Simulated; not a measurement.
# CH2 on Al(110), hollow start, 2x2 cell: photoemission fingerprints, part 3 of 5

Aim: how the adsorbate changes the work function, the valence spectrum and the core levels in CH2 on Al(110), hollow start, 2x2 cell.

DFT, PBE, plane-wave PAW, default files, scalar-relativistic.

So far, work function, upper face (eV): step 2 (the clean face) 3.95; step 3 (relaxing the atoms) 3.84.

## 4. Bands by layer

The main run: bands along the zone's path, each state's share in the top and middle regions, the DOS and the planar potential. The cell holds 4 small cells, so the bands are unfolded.

Input file input.yaml:

```yaml
crystal:
  lattice:
    - [8.08, 0.0, 0.0]
    - [0.0, 5.713422792, 0.0]
    - [0.0, 0.0, 22.483422792]
  atoms:
    - { symbol: H, position: [0.6118921745, 0.25, 0.6713213743] }
    - { symbol: H, position: [0.3887476325, 0.25, 0.67146856] }
    - { symbol: C, position: [0.5001743946, 0.25, 0.6431785028] }
    - { symbol: Al, position: [-4.50991e-05, 0.0012217112, 0.5831553353] }
    - { symbol: Al, position: [0.4998842626, -0.0146292319, 0.5858133219] }
    - { symbol: Al, position: [-4.50991e-05, 0.4987782888, 0.5831553353] }
    - { symbol: Al, position: [0.4998842626, 0.5146292319, 0.5858133219] }
    - { symbol: Al, position: [0.2482668426, 0.25, 0.5211702915] }
    - { symbol: Al, position: [0.751689319, 0.25, 0.5211792798] }
    - { symbol: Al, position: [0.2503017007, 0.75, 0.5261423007] }
    - { symbol: Al, position: [0.7496184058, 0.75, 0.5261803641] }
    - { symbol: Al, position: [0.0, 0.0, 0.460637666] }
    - { symbol: Al, position: [0.5, 0.0, 0.460637666] }
    - { symbol: Al, position: [0.0, 0.5, 0.460637666] }
    - { symbol: Al, position: [0.5, 0.5, 0.460637666] }
    - { symbol: Al, position: [0.25, 0.25, 0.397108384] }
    - { symbol: Al, position: [0.75, 0.25, 0.397108384] }
    - { symbol: Al, position: [0.25, 0.75, 0.397108384] }
    - { symbol: Al, position: [0.75, 0.75, 0.397108384] }
    - { symbol: Al, position: [0.0, 0.0, 0.333579103] }
    - { symbol: Al, position: [0.5, 0.0, 0.333579103] }
    - { symbol: Al, position: [0.0, 0.5, 0.333579103] }
    - { symbol: Al, position: [0.5, 0.5, 0.333579103] }
kpoints:
  mp_grid: { grid: [6, 8, 1] }
scf:
  occupations: { method: fermi_dirac, width: 0.05 }
  n_extra_bands: 27
hamiltonian:
  xc: pbe
  pseudopotentials: { kind: paw }
output:
  forces: true
  write_potential: true
  volumetric_format: []
  efg: { contact_densities: true }
  dos:
    projected:
      site_lists:
        adsorbate: [0, 1, 2]
        layer_1: [3, 4, 5, 6]
        layer_2: [7, 8, 9, 10]
        layer_3: [11, 12, 13, 14]
        other_layers: [15, 16, 17, 18, 19, 20, 21, 22]
    de: 0.05
    e_range: [-30, 12]
    method: { smearing: { sigma: 0.15, scheme: gaussian } }
  eigenstates:
    kpoints:
      - [0.0, 0.0, 0.0]
      - [-0.125, 0.0, 0.0]
      - [-0.25, 0.0, 0.0]
      - [-0.375, 0.0, 0.0]
      - [0.5, 0.0, 0.0]
      - [0.375, 0.0, 0.0]
      # [... 9 more points ...]
      - [0.0, -0.2, 0.0]
      - [0.0, -0.1, 0.0]
    e_range: [-8.0, 4.0]
    unfold:
      supercell_matrix: [[2, 0, 0], [0, 2, 0], [0, 0, 1]]
      layers:
        axis: 3
        edges: [0.15567, 0.444067, 0.444167, 0.555896, 0.555996, 0.849376]
efield:
  axis: 3
  dipole_correction: true
```

On the command line:

```console
dft run input.yaml --threads 4 --pin off --max-ram 12288MiB --backend cpu --events-out ev --progress --plain --runs-dir out
```

Numbers of over 12 decimals in the logs are rounded to 6 here.

The program printed:

```text
[...]
Crystal: 23 atoms, lattice volume = 1037.935 Å³
Basis set: ecut = 420 eV, 20367 PW (Γ), exchange–correlation on 120×80×320 points (8 copies of the dense FFT grid, shifted against one another)
Bands: 60, of which v1, the nominal top of the filled ones, is band 33 counted from 1 (32 counted from 0)
Symmetry: 2 space group operations
[...]
k-points: 20 of 48 (time reversal used)
[...]
SCF iter   1: F=—  HF=-11027.575385 eV  |F-HF|=—  |Δ(HF+E_count)|=         —  Δρ=1.67e-3  dr2=6.62e-2  ethr=1.77e-3  p=0.017 e·Å  D=2.98e-3 V/Å  ΔV_dip=-0.07 eV  dr2_dipole=1.80e-3  V_vac-E_F(+/−)=3.92/3.99 eV  ⟨swp⟩=8.8  Hψ=7153  notcnv=0  defer=132
[...]
SCF iter   7: F=-11027.573762 eV  HF=-11027.573762 eV  |F-HF|=2.43e-8  |Δ(HF+E_count)|=   1.83e-7  Δρ=7.17e-7  dr2=8.87e-9  ethr=1.52e-10  p=0.017 e·Å  D=2.90e-3 V/Å  ΔV_dip=-0.07 eV  dr2_dipole=2.35e-10  V_vac-E_F(+/−)=3.90/3.96 eV  ⟨swp⟩=40.9  Hψ=13766  notcnv=0
SCF 1 converged in 7 iterations: F = -11027.573762 eV  dr2 = 8.87e-9
[...]
efield: sawtooth ramp at fractional position 0.9525 (kept from the solve that this one continues, or follows in the run), width 0.1000; the density the first Hamiltonian is built on has a dipole p = 0.017 e·Å; the dipole correction subtracts the counter field D = 2.90e-3 V/Å, which shifts the + side's vacuum level by -0.07 eV against the − side's; the planar-averaged density in the ramp window peaks in size at 2.0e-6 e/Å³
[...]
SCF converged after 7 iterations
Free energy (F): -11027.573762 eV
[...]
Internal energy: -11027.496077 eV  (E = F + TS)
E sigma→0 (E₀):  -11027.534919 eV
Entropy (-TS):   -0.077685 eV (-3.378 meV/atom)
Fermi energy:    0.032422 eV
Dipole field:    D = 0.002905 V/Å  (p = 0.016666 e·Å, saw-weighted, corrected)
Work function:   Φ+ = 3.8978 eV   Φ− = 3.9631 eV
[...]
--- Forces (eV/Å), atoms counted from 1 ---
  atom   1  H     -0.01402080     0.00000000    -0.01357765
  atom   2  H      0.01317567     0.00000000    -0.01326997
  atom   3  C     -0.00110097     0.00000000     0.00522246
  atom   4  Al     0.00095722     0.00935045    -0.04302802
  atom   5  Al     0.00173906     0.00214122    -0.04329578
  atom   6  Al     0.00095722    -0.00935045    -0.04302802
  atom   7  Al     0.00173906    -0.00214122    -0.04329578
  atom   8  Al    -0.01891472     0.00000000    -0.04062073
  atom   9  Al     0.01865912     0.00000000    -0.04188356
  atom  10  Al     0.01040951     0.00000000    -0.05293770
  atom  11  Al    -0.01171452     0.00000000    -0.05499928
  atom  12  Al    -0.00084823    -0.11411079    -0.22126112
  atom  13  Al     0.00005324    -0.03906660     0.00180463
  atom  14  Al    -0.00084823     0.11411079    -0.22126112
  atom  15  Al     0.00005324     0.03906660     0.00180463
  atom  16  Al    -0.01639013     0.00000000    -0.13884081
  atom  17  Al     0.01649551     0.00000000    -0.13850289
  atom  18  Al     0.00072005     0.00000000    -0.05823105
  atom  19  Al    -0.00078985     0.00000000    -0.05749104
  atom  20  Al    -0.00009161     0.05568562     0.30063578
  atom  21  Al    -0.00007420    -0.07003904     0.30769596
  atom  22  Al    -0.00009161    -0.05568562     0.30063578
  atom  23  Al    -0.00007420     0.07003904     0.30769596
  max |Σ_I F_I| component: 2.93e-5 eV/Å
--- PAW observables at the nuclei: V_zz in 10²¹ V/m², potentials from the cell's mean, atoms counted from 1 ---
  atom   1  H  V_zz =    +2.815865   η = 0.0512   by run symmetry: allowed
            electrostatic potential = -34.413360 V   contact ρ = 3.144625 e/Å³
  atom   2  H  V_zz =    +2.816293   η = 0.0512   by run symmetry: allowed
            electrostatic potential = -34.413464 V   contact ρ = 3.144722 e/Å³
  atom   3  C  V_zz =    +0.503930   η = 0.5335   by run symmetry: allowed
            electrostatic potential = -407.316384 V   contact ρ = 867.065649 e/Å³
  atom   4  Al V_zz =    -1.315848   η = 0.8867   by run symmetry: allowed
            electrostatic potential = -1220.220198 V   contact ρ = 10090.004776 e/Å³
  atom   5  Al V_zz =    -5.727705   η = 0.1523   by run symmetry: allowed
            electrostatic potential = -1220.545305 V   contact ρ = 10086.469969 e/Å³
  atom   6  Al V_zz =    -1.315848   η = 0.8867   by run symmetry: allowed
            electrostatic potential = -1220.220198 V   contact ρ = 10090.004776 e/Å³
  atom   7  Al V_zz =    -5.727705   η = 0.1523   by run symmetry: allowed
            electrostatic potential = -1220.545305 V   contact ρ = 10086.469969 e/Å³
  atom   8  Al V_zz =    -0.385689   η = 0.4784   by run symmetry: allowed
            electrostatic potential = -1220.416336 V   contact ρ = 10087.465975 e/Å³
  atom   9  Al V_zz =    -0.385162   η = 0.4674   by run symmetry: allowed
            electrostatic potential = -1220.415654 V   contact ρ = 10087.469718 e/Å³
  atom  10  Al V_zz =    -0.712521   η = 0.2540   by run symmetry: allowed
            electrostatic potential = -1220.274300 V   contact ρ = 10086.738335 e/Å³
  atom  11  Al V_zz =    -0.712949   η = 0.2615   by run symmetry: allowed
            electrostatic potential = -1220.274118 V   contact ρ = 10086.739742 e/Å³
  atom  12  Al V_zz =    -0.760366   η = 0.3461   by run symmetry: allowed
            electrostatic potential = -1220.346460 V   contact ρ = 10086.509237 e/Å³
  atom  13  Al V_zz =    -0.577486   η = 0.0434   by run symmetry: allowed
            electrostatic potential = -1220.299248 V   contact ρ = 10086.440468 e/Å³
  atom  14  Al V_zz =    -0.760366   η = 0.3461   by run symmetry: allowed
            electrostatic potential = -1220.346460 V   contact ρ = 10086.509237 e/Å³
  atom  15  Al V_zz =    -0.577486   η = 0.0434   by run symmetry: allowed
            electrostatic potential = -1220.299248 V   contact ρ = 10086.440468 e/Å³
  atom  16  Al V_zz =    -0.452252   η = 0.2404   by run symmetry: allowed
            electrostatic potential = -1220.252404 V   contact ρ = 10086.849542 e/Å³
  atom  17  Al V_zz =    -0.451982   η = 0.2397   by run symmetry: allowed
            electrostatic potential = -1220.252264 V   contact ρ = 10086.849122 e/Å³
  atom  18  Al V_zz =    -0.730523   η = 0.8891   by run symmetry: allowed
            electrostatic potential = -1220.224023 V   contact ρ = 10087.196680 e/Å³
  atom  19  Al V_zz =    -0.731129   η = 0.8894   by run symmetry: allowed
            electrostatic potential = -1220.223809 V   contact ρ = 10087.196465 e/Å³
  atom  20  Al V_zz =    -1.588263   η = 0.8102   by run symmetry: allowed
            electrostatic potential = -1220.163271 V   contact ρ = 10090.775237 e/Å³
  atom  21  Al V_zz =    -1.514759   η = 0.5063   by run symmetry: allowed
            electrostatic potential = -1220.146499 V   contact ρ = 10090.721426 e/Å³
  atom  22  Al V_zz =    -1.588263   η = 0.8102   by run symmetry: allowed
            electrostatic potential = -1220.163271 V   contact ρ = 10090.775237 e/Å³
  atom  23  Al V_zz =    -1.514759   η = 0.5063   by run symmetry: allowed
            electrostatic potential = -1220.146499 V   contact ρ = 10090.721426 e/Å³
--- Band table (eV; the first three rows and the last of 20) ---
  k-point 0: bands = [... 29 lower, -1.0648, -0.9767, -0.7422, -0.6716, 0.1409, 0.3611, 0.4808, 0.8018, ... 23 higher]
  k-point 1: bands = [... 29 lower, -0.7239, -0.6877, -0.5822, -0.5448, -0.1757, 0.1395, 0.2864, 0.5194, ... 23 higher]
  k-point 2: bands = [... 29 lower, -0.7044, -0.4880, -0.4190, -0.3753, -0.0733, 0.3182, 0.3771, 0.6523, ... 23 higher]
  k-point 19: bands = [... 29 lower, -0.5376, -0.4646, -0.1714, -0.0779, 0.0154, 0.0561, 1.0760, 1.2854, ... 23 higher]
```

Wall time 51 s (4 threads of AMD EPYC 9R14 (Zen 4), shared host); peak memory 2.5 GiB; 3.3 min of CPU time.

The column dr2 measures how far the density is from self-consistency, as an energy; F and HF (Harris–Foulkes) agree once it is small.

This step gave:

| Item | Value |
| --- | --- |
| free energy | -11027.5738 eV |
| energy at zero smearing | -11027.5349 eV |
| smearing term TS | 0.07768 eV |
| Fermi energy | 0.03242 eV |
| share of occupied states in no projected shell | 0.0148 of the occupied states in the window |
| DOS at the Fermi level | 9.468 states/eV/cell |
| work function, upper face | 3.898 eV |
| work function, lower face | 3.963 eV |

A(k,E), total over k along the path and E. Zero: Fermi level.

Ten even steps from '_' (0.04 eV⁻¹) to '@' (4.64 eV⁻¹), each cell a mean:
```
::----..::==--::::--==::::::--::**..%%++::....____..::--::--..--::--::::::
::....::++--::..::..::..--++----::::**==..::::..........==::..::--......::
________....--::::::--====::--::..@@::====::--::::....::==--==::==________
________::++::::------++::----..##::++::==----**--::..::::..--::..________
______........==......::--....##::::==++::--::::==--::--..::==++::..______
::::--::____==..::::::::--==++==..--::======--::::==**::..==..==--::....::
::--::::::::::........__..**==..==::::..**..--::..----::--..==....::----::
..______....__::......==**::--::--..____..==--==--..__----::--________....
____________::--******++--::::--..::____..==--====::..====++....__________
________..::..------::....==--..__..::::::::++--====++::::==..____________
________::__..________..--::::::__________..----::--..------::..........__
::::::--..__::__::::----..__--......::::::::..++::::++::++..::::........::
__..--::::--..::......__....__..::..........::::##==--##::..__..--::....__
::::____..::::::..::..::..____--..::....____..::==##==++::....__..::::::::
..______::..--........__________::::......::::------##--::....::______....
..____......__________________::--__------==--....==**..::::..__::::..__..
::::::::__::________________::____..----::..__..++--..++..::::..____..::::
__..--::--______________::::______++____....--++..____..==..--::::..______
..::....--::::......::::..______::..--==++++--..________----..--::::::....
::..__--____..::::::..________....__----..________________==::..------::::
--..::______________________....__::________________________==--__..::::--
__----____________________....__..____________________________--==________
```
Columns: k along the path (Å⁻¹) from 0 to 3.75 (not evenly spaced); rows upwards: E (eV) from -7.7 to 3.7.

A(k,E), top over k along the path and E. Zero: Fermi level.

Values in eV⁻¹, 12 rows by 16 columns, each cell a mean:
```
0.38 0.38 0.59 0.47 0.49 0.49 0.39 0.36 0.42 0.26 0.16 0.33 0.43 0.29 0.29 0.33
0.09 0.13 0.37 0.38 0.49 0.46 0.32 0.41 0.39 0.42 0.40 0.31 0.46 0.31 0.15 0.10
0.15 0.21 0.17 0.34 0.27 0.31 0.40 0.31 0.37 0.39 0.46 0.38 0.28 0.38 0.20 0.15
0.33 0.29 0.29 0.21 0.20 0.32 0.31 0.29 0.29 0.32 0.27 0.46 0.30 0.22 0.27 0.31
0.08 0.08 0.17 0.34 0.41 0.29 0.23 0.17 0.11 0.31 0.41 0.30 0.39 0.18 0.11 0.10
0.11 0.14 0.17 0.19 0.12 0.20 0.23 0.15 0.18 0.26 0.36 0.37 0.33 0.23 0.16 0.13
0.25 0.36 0.25 0.15 0.20 0.20 0.28 0.29 0.37 0.32 0.30 0.37 0.31 0.30 0.24 0.20
0.27 0.15 0.26 0.30 0.25 0.19 0.20 0.38 0.23 0.26 0.49 0.50 0.32 0.23 0.25 0.30
0.20 0.19 0.16 0.10 0.10 0.10 0.25 0.26 0.44 0.42 0.26 0.33 0.28 0.22 0.28 0.25
0.32 0.35 0.19 0.18 0.19 0.31 0.20 0.29 0.21 0.23 0.25 0.21 0.31 0.31 0.23 0.26
0.35 0.33 0.38 0.35 0.34 0.22 0.23 0.23 0.28 0.23 0.17 0.14 0.25 0.37 0.46 0.38
0.22 0.10 0.03 0.04 0.03 0.06 0.13 0.07 0.03 0.02 0.02 0.02 0.03 0.15 0.12 0.19
```
Columns: k along the path (Å⁻¹) from 0 to 3.75 (not evenly spaced); rows upwards: E (eV) from -7.7 to 3.7.

A(k,E), middle over k along the path and E. Zero: Fermi level.

Values in eV⁻¹, 12 rows by 16 columns, each cell a mean:
```
0.20 0.26 0.30 0.12 0.32 0.33 0.43 0.74 0.74 0.21 0.13 0.23 0.39 0.30 0.30 0.19
0.04 0.07 0.36 0.24 0.42 0.49 0.36 0.87 0.53 0.41 0.34 0.23 0.38 0.42 0.23 0.04
0.10 0.15 0.27 0.36 0.30 0.42 0.62 0.62 0.81 0.40 0.40 0.38 0.30 0.66 0.19 0.11
0.31 0.25 0.39 0.20 0.19 0.61 0.60 0.45 0.53 0.45 0.29 0.43 0.35 0.46 0.25 0.30
0.05 0.07 0.14 0.65 0.79 0.67 0.56 0.20 0.15 0.75 0.48 0.30 0.58 0.22 0.06 0.06
0.06 0.11 0.17 0.33 0.28 0.54 0.34 0.13 0.20 0.56 0.56 0.46 0.64 0.20 0.11 0.08
0.21 0.30 0.24 0.40 0.48 0.21 0.30 0.24 0.25 0.27 0.80 0.66 0.51 0.28 0.20 0.16
0.24 0.12 0.31 0.30 0.16 0.10 0.26 0.25 0.17 0.22 0.60 0.93 0.38 0.16 0.22 0.28
0.15 0.18 0.30 0.05 0.04 0.04 0.20 0.32 0.35 0.32 0.45 0.99 0.32 0.23 0.20 0.18
0.24 0.37 0.18 0.04 0.05 0.18 0.09 0.36 0.22 0.63 0.68 0.23 0.52 0.28 0.20 0.16
0.21 0.31 0.22 0.21 0.19 0.06 0.11 0.33 0.86 0.42 0.06 0.03 0.48 0.37 0.30 0.26
0.36 0.23 0.02 0.02 0.02 0.06 0.16 0.29 0.05 0.03 0.02 0.01 0.06 0.70 0.30 0.18
```
Columns: k along the path (Å⁻¹) from 0 to 3.75 (not evenly spaced); rows upwards: E (eV) from -7.7 to 3.7.

A(k,E), bottom over k along the path and E. Zero: Fermi level.

Values in eV⁻¹, 12 rows by 16 columns, each cell a mean:
```
0.61 0.55 0.68 0.30 0.44 0.64 0.74 0.96 0.98 0.40 0.27 0.53 0.70 0.48 0.54 0.56
0.10 0.16 0.65 0.59 0.81 0.82 0.62 1.05 0.90 0.79 0.65 0.43 0.75 0.71 0.25 0.10
0.21 0.33 0.35 0.62 0.49 0.67 0.86 0.70 0.91 0.82 0.84 0.85 0.63 0.95 0.35 0.22
0.67 0.52 0.51 0.34 0.35 0.84 0.80 0.53 0.60 0.71 0.57 0.77 0.62 0.53 0.55 0.64
0.12 0.12 0.26 0.85 1.06 0.76 0.66 0.43 0.28 0.84 0.82 0.50 0.91 0.30 0.13 0.14
0.13 0.20 0.32 0.45 0.28 0.48 0.47 0.23 0.37 0.61 0.76 0.77 0.75 0.35 0.25 0.17
0.44 0.59 0.44 0.35 0.44 0.30 0.40 0.41 0.39 0.36 0.82 0.97 0.50 0.45 0.37 0.35
0.39 0.21 0.50 0.48 0.35 0.21 0.26 0.43 0.25 0.37 0.83 1.03 0.49 0.24 0.37 0.45
0.25 0.33 0.30 0.08 0.07 0.07 0.27 0.39 0.72 0.65 0.44 0.71 0.53 0.35 0.32 0.31
0.39 0.54 0.19 0.06 0.09 0.29 0.13 0.41 0.25 0.46 0.46 0.15 0.50 0.52 0.32 0.25
0.38 0.31 0.33 0.36 0.33 0.10 0.20 0.33 0.59 0.29 0.04 0.03 0.34 0.47 0.61 0.50
0.54 0.26 0.03 0.03 0.02 0.11 0.29 0.21 0.04 0.03 0.02 0.01 0.04 0.50 0.32 0.40
```
Columns: k along the path (Å⁻¹) from 0 to 3.75 (not evenly spaced); rows upwards: E (eV) from -7.7 to 3.7.

Peaks of A(k,E) at the labelled points: for each region the eleven nearest the zero at most, each over 6 % of that point's highest, less those above the energy where the solved bands run out; weight and spread sum the levels within three half widths or 0.3 eV, so near peaks share levels. Peaks of the spectral function, the first 40 of 172 rows:

| point | weight on | E (eV) | A (1/eV) | weight near the peak | rms spread of levels (eV) |
| --- | --- | --- | --- | --- | --- |
| X | total | -6.46 | 2.051 | 0.876 | 0.047 |
| X | total | -5.78 | 1.206 | 0.496 | 0.054 |
| X | total | -4.86 | 1.596 | 0.948 | 0.189 |
| X | total | -4.46 | 0.837 | 0.959 | 0.199 |
| X | total | -3.34 | 2.037 | 1.188 | 0.162 |
| X | total | -2.18 | 1.462 | 0.751 | 0.099 |
| X | total | -1.26 | 0.464 | 0.183 | 0.059 |
| X | total | 0.12 | 2.188 | 1.192 | 0.096 |
| X | total | 0.84 | 1.243 | 0.719 | 0.101 |
| X | total | 2.08 | 0.272 | 0.11 | 0.133 |
| X | total | 3.16 | 2.148 | 1.033 | 0.103 |
| X | top | -5.78 | 0.514 | 0.227 | 0.078 |
| X | top | -4.86 | 0.578 | 0.328 | 0.178 |
| X | top | -4.46 | 0.261 | 0.337 | 0.204 |
| X | top | -3.32 | 0.567 | 0.346 | 0.166 |
| X | top | -2.18 | 0.397 | 0.204 | 0.094 |
| X | top | -1.26 | 0.183 | 0.083 | 0.075 |
| X | top | -0.74 | 0.081 | 0.035 | 0.183 |
| X | top | 0.12 | 0.556 | 0.285 | 0.086 |
| X | top | 0.96 | 0.367 | 0.214 | 0.11 |
| X | top | 2.08 | 0.128 | 0.063 | 0.137 |
| X | top | 3.16 | 0.619 | 0.29 | 0.097 |
| X | middle | -6.46 | 0.475 | 0.198 | 0.012 |
| X | middle | -5.78 | 0.289 | 0.117 | 0.011 |
| X | middle | -4.86 | 0.388 | 0.23 | 0.19 |
| X | middle | -4.46 | 0.204 | 0.232 | 0.196 |
| X | middle | -3.34 | 0.578 | 0.325 | 0.156 |
| X | middle | -2.18 | 0.312 | 0.159 | 0.102 |
| X | middle | -1.28 | 0.093 | 0.034 | 0.037 |
| X | middle | 0.12 | 0.497 | 0.283 | 0.101 |
| X | middle | 0.84 | 0.299 | 0.169 | 0.093 |
| X | middle | 2.08 | 0.042 | 0.014 | 0.129 |
| X | middle | 3.16 | 0.384 | 0.184 | 0.098 |
| X | bottom | -6.46 | 0.912 | 0.378 | 0.006 |
| X | bottom | -5.78 | 0.402 | 0.152 | 0.003 |
| X | bottom | -4.86 | 0.63 | 0.39 | 0.196 |
| X | bottom | -4.46 | 0.372 | 0.39 | 0.197 |
| X | bottom | -3.34 | 0.891 | 0.516 | 0.164 |
| X | bottom | -2.18 | 0.753 | 0.389 | 0.101 |
| X | bottom | -1.26 | 0.187 | 0.066 | 0.03 |

(Part 3 of 5 ends here.)

[Logs are printed without paths, hosts, clocks, repeated set-up lines and the standing remarks that a program may print on its own settings, such as how far it seeks lower states.]

[Hosts, paths, dates, database ids (printed as entryN), source tags and the programs' standing remarks are cut or masked in the printed files.]

[Maps of the electrostatic potential energy from the program leave out the sawtooth potential of an applied field or a dipole correction, so their vacuum need not be flat; work functions include it.]
